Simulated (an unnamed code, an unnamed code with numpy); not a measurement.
# Band extrema and thermoelectric coefficients of AlGa7N8 (alloy, x = 0.875, one random ordering in a cell of 16 atoms, cell built by hand), part 2 of 2

Wanted: the gap, valleys, effective masses and constant-relaxation-time transport of AlGa7N8 (alloy, x = 0.875, one random ordering in a cell of 16 atoms, cell built by hand).

unnamed code; DFT r2SCAN, scalar-relativistic, plane waves, PAW; PAW set soft_1.

So far, gap on the ground-state mesh (eV): step 2 (a first look on a coarse mesh) 2.43; step 3 (relaxing cell and atoms, k-mesh 6×6×6, smearing width 0.02 eV) 2.45; step 6 (k-mesh 6×6×6, smearing width 0.01 eV, other band count) 2.45.

The structure was built from a prototype and need not be the compound's stable phase.

## 7. Transport from the interpolated bands

The bands are interpolated by star functions and summed on a fine mesh. With rigid bands and one relaxation time τ, the Seebeck coefficient is free of τ and the conductivities scale with it.

This step: DFT r2SCAN, scalar-relativistic, plane waves, PAW; PAW set soft_1 (unnamed code with numpy post-processing).

Numbers from this step:

```
hole density-of-states mass at 300 K     : 2.9 m_e, all valleys
electron density-of-states mass at 300 K : 0.185 m_e, all valleys; rough where light
gap used                                 : 2.453 eV
```

Rigid bands, constant relaxation time; rows that the mesh does not resolve are left out; x, y and z agree. Transport, by row, the first 40 of 45 rows:

```
T (K)  doping (cm^-3, + holes)  mu - E_VBM (eV)  S x (uV/K)  sigma/tau x (1/(Ω m s))  kappa_e/tau x (W/(m K s))  S² sigma/tau x (W/(m K² s))  R_H, B along z (cm³/C)  Lorenz number (1e-8 V²/K²)  conductivity mass (m_e)  minority/majority carriers  mean S with tau ~ 1/DOS (uV/K)
  300                 -1.00e21            3.639        -8.6                  6.46e19                    4.79e14                       4.78e9                -0.00622                        2.47                    0.436                    9.10e-63                             0.5
  300                 -3.00e20            3.099         -16                  2.67e19                    1.96e14                       6.79e9                 -0.0208                        2.45                    0.317                    3.70e-53                            -7.3
  300                 -1.00e20            2.804       -31.3                  1.07e19                    7.77e13                      1.05e10                 -0.0625                        2.41                    0.263                    9.90e-48                           -14.6
  300                 -3.00e19            2.624       -61.6                  3.72e18                    2.57e13                      1.41e10                  -0.208                         2.3                    0.227                    3.50e-44                           -35.7
  300                 -3.00e18            2.476      -191.4                  4.24e17                    2.49e12                      1.55e10                   -2.09                        1.96                    0.199                    1.00e-40                          -145.4
  300                 -1.00e18             2.44        -278                  1.44e17                    8.12e11                      1.11e10                   -6.28                        1.89                    0.196                    1.30e-39                          -227.3
  300                 -1.00e17            2.376      -472.6                  1.44e16                    8.02e10                       3.23e9                   -62.8                        1.85                    0.195                    1.50e-37                          -418.8
  300                  1.00e17           0.1841       861.1                  2.74e15                    1.53e10                       2.03e9                    69.7                        1.87                     1.03                    1.50e-37                           802.5
  300                  1.00e18           0.1245       662.7                  2.74e16                    1.53e11                      1.20e10                    6.97                        1.87                     1.03                    1.50e-39                           604.3
  300                  3.00e18            0.096       568.2                  8.22e16                    4.60e11                      2.65e10                    2.32                        1.87                     1.03                    1.70e-40                             510
  300                  1.00e19           0.0644       464.8                  2.74e17                    1.53e12                      5.93e10                   0.694                        1.86                     1.03                    1.50e-41                           407.6
  300                  3.00e19           0.0348       371.1                  8.28e17                    4.61e12                      1.14e11                   0.229                        1.86                     1.02                    1.60e-42                           316.5
  300                  1.00e20         -4.00e-4       270.1                  2.80e18                    1.54e13                      2.04e11                  0.0669                        1.84                     1.01                    1.20e-43                           223.7
  300                  3.00e20          -0.0397       180.6                  8.68e18                    4.80e13                      2.83e11                  0.0211                        1.84                    0.974                    8.90e-45                           149.4
  300                  1.00e21          -0.1076        91.4                  2.98e19                    1.85e14                      2.49e11                 0.00596                        2.07                    0.946                    1.90e-46                            70.4
  600                 -3.00e20            3.093       -33.7                  2.66e19                    3.80e14                      3.01e10                 -0.0208                        2.39                    0.318                    1.40e-26                           -12.3
  600                 -1.00e20            2.796       -61.6                  1.06e19                    1.46e14                      4.02e10                 -0.0626                        2.29                    0.266                    1.30e-23                             -31
  600                 -3.00e19            2.608      -115.2                  3.61e18                    4.59e13                      4.79e10                  -0.209                        2.12                    0.234                    1.60e-21                           -74.1
  600                 -1.00e19            2.506      -186.3                  1.28e18                    1.52e13                      4.44e10                  -0.629                        1.98                     0.22                    3.50e-20                          -137.4
  600                 -3.00e18            2.425      -279.9                  3.95e17                    4.49e12                      3.09e10                    -2.1                         1.9                    0.214                    5.60e-19                          -226.8
  600                 -1.00e18            2.363      -371.4                  1.33e17                    1.49e12                      1.83e10                    -6.3                        1.87                    0.212                    5.60e-18                          -316.8
  600                 -1.00e17            2.241      -568.3                  1.33e16                    1.49e11                       4.31e9                     -63                        1.86                    0.211                    5.90e-16                            -513
  600                  1.00e17           0.4279       937.7                  2.88e15                    2.87e10                       2.53e9                    62.4                        1.66                    0.979                    5.90e-16                           898.2
  600                  1.00e18           0.3088       739.3                  2.88e16                    2.87e11                      1.57e10                    6.24                        1.66                    0.979                    5.90e-18                           699.9
  600                  3.00e18           0.2519       644.6                  8.64e16                    8.61e11                      3.59e10                    2.08                        1.66                    0.979                    6.60e-19                           605.2
  600                  1.00e19           0.1894       540.9                  2.88e17                    2.87e12                      8.42e10                   0.624                        1.66                    0.979                    5.90e-20                           501.7
  600                  3.00e19           0.1318       446.4                  8.64e17                    8.64e12                      1.72e11                   0.208                        1.67                    0.978                    6.40e-21                           407.7
  600                  1.00e20           0.0666       343.2                  2.89e18                    2.90e13                      3.40e11                   0.062                        1.68                    0.976                    5.50e-22                           305.9
  600                  3.00e20           0.0016       250.1                  8.70e18                    8.92e13                      5.44e11                  0.0204                        1.71                    0.971                    5.20e-23                           215.8
  600                  1.00e21          -0.0891       152.9                  2.90e19                    3.17e14                      6.78e11                   0.006                        1.82                    0.972                    2.70e-24                             123
  900                 -3.00e20            3.084       -50.3                  2.63e19                    5.49e14                      6.66e10                 -0.0209                        2.32                    0.322                    1.30e-17                           -19.1
  900                 -1.00e20            2.782         -90                  1.04e19                    2.04e14                      8.41e10                 -0.0628                        2.18                    0.271                    2.00e-15                           -49.4
  900                 -3.00e19            2.582      -158.2                  3.47e18                    6.30e13                      8.68e10                   -0.21                        2.02                    0.243                    8.60e-14                          -108.6
  900                 -1.00e19             2.46      -238.3                  1.21e18                    2.10e13                      6.88e10                  -0.632                        1.92                    0.233                    1.20e-12                          -183.9
  900                 -3.00e18            2.353      -336.1                  3.71e17                    6.27e12                      4.19e10                   -2.11                        1.88                    0.228                    1.70e-11                          -279.5
  900                 -1.00e18            2.263        -429                  1.24e17                    2.09e12                      2.29e10                   -6.32                        1.87                    0.227                    1.60e-10                          -371.6
  900                 -1.00e17            2.083      -626.6                  1.25e16                    2.09e11                       4.89e9                   -63.2                        1.86                    0.226                     1.60e-8                          -568.9
  900                  1.00e17           0.6914       979.6                  2.82e15                    3.88e10                       2.71e9                    60.4                        1.53                    0.998                     1.60e-8                             943
  900                  1.00e18           0.5128       781.2                  2.82e16                    3.88e11                      1.72e10                    6.04                        1.53                    0.998                    1.60e-10                           744.6
  900                  3.00e18           0.4275       686.5                  8.47e16                    1.17e12                      3.99e10                    2.01                        1.53                    0.998                    1.80e-11                           649.9
```

Mean of the diagonal. The Seebeck coefficient by p-type doping:

| p-type doping (cm^-3) | 300 K (μV/K) | 600 K (μV/K) | 900 K (μV/K) |
| --- | --- | --- | --- |
| 1.0e17 | 861 | 938 | 980 |
| 1.0e18 | 663 | 739 | 781 |
| 3.0e18 | 568 | 645 | 686 |
| 1.0e19 | 465 | 541 | 583 |
| 3.0e19 | 371 | 446 | 488 |
| 1.0e20 | 270 | 343 | 385 |
| 3.0e20 | 181 | 250 | 291 |
| 1.0e21 | 91.4 | 153 | 190 |

The density of states has structure finer than the step of the table below, so its rows give means over 0.2 eV, whole bins alone (the curve runs from -1.5 to 3.94 eV). Peaks (eV: height): -1.38: 11.9, -1.02: 11.9, -0.84: 11.2, -0.42: 6.10.

Table of density of states by energy, zero at the valence-band maximum; means over each step:

```
energy (eV)  density of states (states/eV/cell)
       -1.4                                11.1
       -1.2                                11.0
       -1.0                                10.1
       -0.8                                8.36
       -0.6                                5.25
       -0.4                                4.91
       -0.2                                3.18
        0.0                               0.762
        0.2                                   0
        0.4                                   0
        0.6                                   0
        0.8                                   0
        1.0                                   0
        1.2                                   0
        1.4                                   0
        1.6                                   0
        1.8                                   0
        2.0                                   0
        2.2                                   0
        2.4                             0.00395
        2.6                              0.0437
        2.8                              0.0886
        3.0                               0.134
        3.2                               0.181
        3.4                                0.24
        3.6                               0.307
        3.8                               0.490
```

Settings: bands on 8×8×8 points, 216 star functions (5 a point), sums on 60×60×60; no shift of the gap.

The thermal density-of-states mass of electrons, 0.18 mₑ, agrees with 0.19 mₑ from the curvature and the valley count.

## 8. Outcome

```
gap                                                      : 2.453 eV, direct
valence-band maximum                                     : Γ
conduction-band minimum                                  : Γ
electron masses (mₑ)                                     : 0.191, 0.191, 0.191
hole masses along [100], from the top branch down (mₑ)   : 0.932, 0.932, 0.199
hole masses along [111], from the top branch down (mₑ)   : 2.17, 2.17, 0.16
Seebeck coefficient at 300 K, p-type 1e19 cm⁻³ (x, y, z) : 465, 465, 465 µV/K
```

AlGa7N8 (alloy, x = 0.875, one random ordering in a cell of 16 atoms, cell built by hand) has a direct gap of 2.45 eV at this level, from Γ to Γ, with conductivity masses of 0.19 mₑ (from the curvature) for electrons and 1.0 mₑ (thermal average) for holes. The conduction valley is nearly isotropic. The valence top is 3-fold degenerate, so holes have several branches whose masses depend on direction. Spin–orbit coupling, left out here, would split a branch off, which lowers the hole density of states and the p-type Seebeck coefficient. At 1e20 cm⁻³ and 300 K the power factor over τ is larger for holes, by a factor of 19; equal relaxation times are assumed, which favours heavy bands. In a two-band k·p picture mₑ/m* = 1 + E_P/E_g, which gives a Kane energy of 10 eV: the mass scales with the gap, so a level that opens the gap makes the electrons heavier. Between 1e17 and 1e18 cm⁻³ the Seebeck coefficient of holes falls by 198 µV/K, the (k/e) ln 10 = 198 µV/K a decade of a non-degenerate gas. Semilocal functionals usually give gaps that are too small, and light masses that are too light along with them. Spin–orbit coupling is left out, which can shift and split bands of the heavier elements. The PAW files were made for PBE, whichever functional acts on the valence electrons. One small ordered cell stands for the alloy; a random alloy has other splittings and another bowing.

Measured cost of this study's runs, whether or not they are used above (unnamed code, r2SCAN, AlGa7N8, 16 atoms, cutoff 600 eV), all on 4 threads of Intel Xeon at 2.50GHz (Skylake/Cascade Lake), shared host:

| run | k-mesh | dense mesh | runs | wall time |
| --- | --- | --- | --- | --- |
| SCF | 4×4×4 | – | 1 | 55 s |
| cell relaxation | 6×6×6 | – | 2 | 2.6 to 5.4 min each |
| SCF, dense-mesh levels and bands, from a saved state | 6×6×6 | 8×8×8 | 1 | 2.5 min |
| SCF and states at listed k-points, from a saved state | 6×6×6 | – | 1 | 3.4 min |

Each time is that of one step. Some steps read the files of earlier runs, which need not all be listed here.

[Launcher and loader lines and one remark on files are left out of these logs.]

[Logs are printed without paths, hosts, clocks, repeated set-up lines and the standing remarks that a program may print on its own settings, such as how far it seeks lower states.]

[Hosts, paths, dates, database ids (printed as entryN), source tags and the programs' standing remarks are cut or masked in the printed files.]
